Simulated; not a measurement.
## ZnIF (1T monolayer (Janus)): G0W0 under other settings

A base run on ZnIF (1T monolayer (Janus)), then changed inputs.

Program: an electronic-structure code. Level of theory: G0W0 on PBE, plane waves, PAW. Results are calculated unless marked as measured.

Report form: the programs' logs are mostly left out.

In doubt: GW ran without a cut-off Coulomb interaction for the vacuum (step 4), so the values of those runs are not to be relied on.

### 1. Starting point

The cell holds 3 atoms: 1 Zn, 1 F and 1 I. Its edges and angles: a = 3.754 Å, b = 3.754 Å, c = 28.200 Å, α = 90.0°, β = 90.0°, γ = 120.0°. Vacuum lies along c.

As a file:

```cif
data_structure
_symmetry_space_group_name_H-M 'P 1'
_symmetry_Int_Tables_number 1
_cell_length_a 3.7536
_cell_length_b 3.7536
_cell_length_c 28.2000
_cell_angle_alpha 90.000
_cell_angle_beta 90.000
_cell_angle_gamma 120.000
_cell_volume 344.09
loop_
_atom_site_label
_atom_site_type_symbol
_atom_site_fract_x
_atom_site_fract_y
_atom_site_fract_z
_atom_site_occupancy
Zn1 Zn 0.00000 0.00000 0.51546 1
F2 F 0.33333 0.66667 0.54441 1
I3 I 0.66667 0.33333 0.45559 1
```

The structure was relaxed with PBE. The runs that relaxed it are not among those shown. Spin-orbit coupling is left out unless a step names it. The default PAW set here is soft_2. Its files were made with PBE. The Coulomb interaction is cut off across the vacuum.

### 2. The base run: 3×3×1 mesh, 212 empty bands, screening to 42 eV

Now the one-shot GW correction: screening in the RPA, then the self-energy of the levels asked for.

Input file input.yaml:

```yaml
crystal:
  lattice:
    - [3.7535973276, 0.0, 0.0]
    - [-1.8767986638, 3.2507106413, 0.0]
    - [0.0, 0.0, 28.2]
  atoms:
    - { symbol: Zn, position: [0.0, 0.0, 0.5154609544] }
    - { symbol: F, position: [0.3333333333, 0.6666666667, 0.5444144043] }
    - { symbol: I, position: [0.6666666667, 0.3333333333, 0.4555855957] }
  periodic: [true, true, false]
kpoints:
  mp_grid: { grid: [3, 3, 1] }
hamiltonian:
  xc: pbe
scf:
  occupations: { method: fixed }
gw:
  n_empty_bands: 212
  ecut_chi: 42.0
  qp_bands: [v2, c2]
  qp_kpoints: band_edges
  screening: { model: contour_deformation }
```

Launch:

```
dft run input.yaml --threads 4 --pin off --max-ram 13824MiB --backend cpu --events-out ev --progress --plain --runs-dir out
```

Wall time 17 s (4 threads of Arm Neoverse V1, shared host); peak memory 1.5 GiB.

Numbers from this step:

```
bands summed                                 : 230
plane waves in the screening matrix          : 179
q-points in the mesh                         : 9
G0W0 gap on the mesh                         : 2.695 eV
k of the valence top                         : 0, 0, 0
k of the conduction bottom                   : 0, 0, 0
starting gap on the mesh                     : 1.370 eV
Z at the valence top                         : 0.7236
Z at the conduction bottom                   : 0.7544
least direct G0W0 gap on the computed points : 2.695 eV
```

The gap on the mesh goes from 1.37 eV to 2.70 eV, a correction of +1.32 eV. Between the two edge states, bare exchange in place of the xc potential would open the gap by 6.92 eV, and correlation takes back 5.60 eV.

### 3. Variant: taller cell

The cell differs from the one that the last finished run ended in (c 28.200 → 40.200 Å).

Input file input.yaml:

```yaml
crystal:
  lattice:
    - [3.7535973276, 0.0, 0.0]
    - [-1.8767986638, 3.2507106413, 0.0]
    - [0.0, 0.0, 40.2]
  atoms:
    - { symbol: Zn, position: [0.0, 0.0, 0.5108457441] }
    - { symbol: F, position: [0.3333333333, 0.6666666667, 0.5311563731] }
    - { symbol: I, position: [0.6666666667, 0.3333333333, 0.4688436269] }
  periodic: [true, true, false]
kpoints:
  mp_grid: { grid: [3, 3, 1] }
hamiltonian:
  xc: pbe
scf:
  occupations: { method: fixed }
gw:
  n_empty_bands: 303
  ecut_chi: 42.0
  qp_bands: [v2, c2]
  qp_kpoints: band_edges
  screening: { model: contour_deformation }
```

Elapsed: 45 s, on 4 threads; peak memory 2.6 GiB.

The G0W0 gap on the mesh is 2.697 eV.

Against the base:

| setting | base | variant |
| --- | --- | --- |
| empty bands | 212 | 303 |
| cell height (Å) | 28.2 | 40.2 |

| quantity | variant | base |
| --- | --- | --- |
| starting gap on the mesh | 1.370 | 1.370 |
| G0W0 gap on the mesh | 2.697 | 2.695 |
| least direct G0W0 gap on the computed points | 2.697 | 2.695 |
| Z at the valence top | 0.723 | 0.724 |
| Z at the conduction bottom | 0.754 | 0.754 |

### 4. Variant: repeated sheets, Coulomb interaction not cut

The cell differs from the one that the last finished run ended in (c 40.200 → 18.500 Å).

Input file input.yaml:

```yaml
crystal:
  lattice:
    - [3.7535973276, 0.0, 0.0]
    - [-1.8767986638, 3.2507106413, 0.0]
    - [0.0, 0.0, 18.5]
  atoms:
    - { symbol: Zn, position: [0.0, 0.0, 0.5235675088] }
    - { symbol: F, position: [0.3333333333, 0.6666666667, 0.5677019568] }
    - { symbol: I, position: [0.6666666667, 0.3333333333, 0.4322980432] }
  periodic: [true, true, true]
kpoints:
  mp_grid: { grid: [3, 3, 1] }
hamiltonian:
  xc: pbe
scf:
  occupations: { method: fixed }
gw:
  n_empty_bands: 139
  ecut_chi: 42.0
  qp_bands: [v2, c2]
  qp_kpoints: band_edges
  screening: { model: contour_deformation }
```

The job ended after 8.2 s (4 threads; peak memory 0.83 GiB).

Against the base:

| setting | base | variant |
| --- | --- | --- |
| empty bands | 212 | 139 |
| cell height (Å) | 28.2 | 18.5 |
| Coulomb cut-off | across the vacuum | none |

| quantity | variant | base |
| --- | --- | --- |
| starting gap on the mesh | 1.360 | 1.370 |
| G0W0 gap on the mesh | 2.643 | 2.695 |
| least direct G0W0 gap on the computed points | 2.643 | 2.695 |
| Z at the valence top | 0.721 | 0.724 |
| Z at the conduction bottom | 0.751 | 0.754 |

### 5. What came out

```json
{
  "base": "2.70 eV, 17 s",
  "taller cell": "2.70 eV, 45 s",
  "repeated sheets, Coulomb interaction not cut": "2.64 eV, 8.2 s"
}
```

In words: Taller cell: the gap moves by +0.002 eV and the time by a factor of 2.7. The variant differs from the base in empty bands and cell height together, so the change can't be laid to one of them. Repeated sheets, Coulomb interaction not cut: the gap moves by −0.05 eV and the time by a factor of 0.49; such settings are too crude to quote. The variant differs from the base in empty bands, cell height and Coulomb cut-off together, so the change can't be laid to one of them. All runs here use a coarse mesh and modest cutoffs; they test settings and are not final values. Mesh or cutoff lie under what a gap needs, so these runs test behaviour and cost; their gaps are not to be quoted. The mesh in the plane is coarse for a sheet; gap and any exciton binding can still move on denser ones. A d shell, filled or nearly so, lies near the gap. One-shot GW converges very slowly in bands there, not always from below, and on a semilocal start the gap tends to come out low; starts rich in exact exchange can overshoot instead. The many-body steps are scalar-relativistic: spin-orbit coupling is not in them.

[Paths, hosts, dates, memory and timing lines, banners, echoed tables and standing remarks are left out of the program output.]

[Logs are printed without paths, hosts, clocks, repeated set-up lines and the standing remarks that a program may print on its own settings, such as how far it seeks lower states.]

[Runs of the session that timed out or met a known fault of the program may be left out.]

[Cells called generated may have been cut or substituted from an entry of the Crystallography Open Database or the Materials Project.]

[Hosts, paths, dates, database ids (printed as entryN), source tags and the programs' standing remarks are cut or masked in the printed files.]
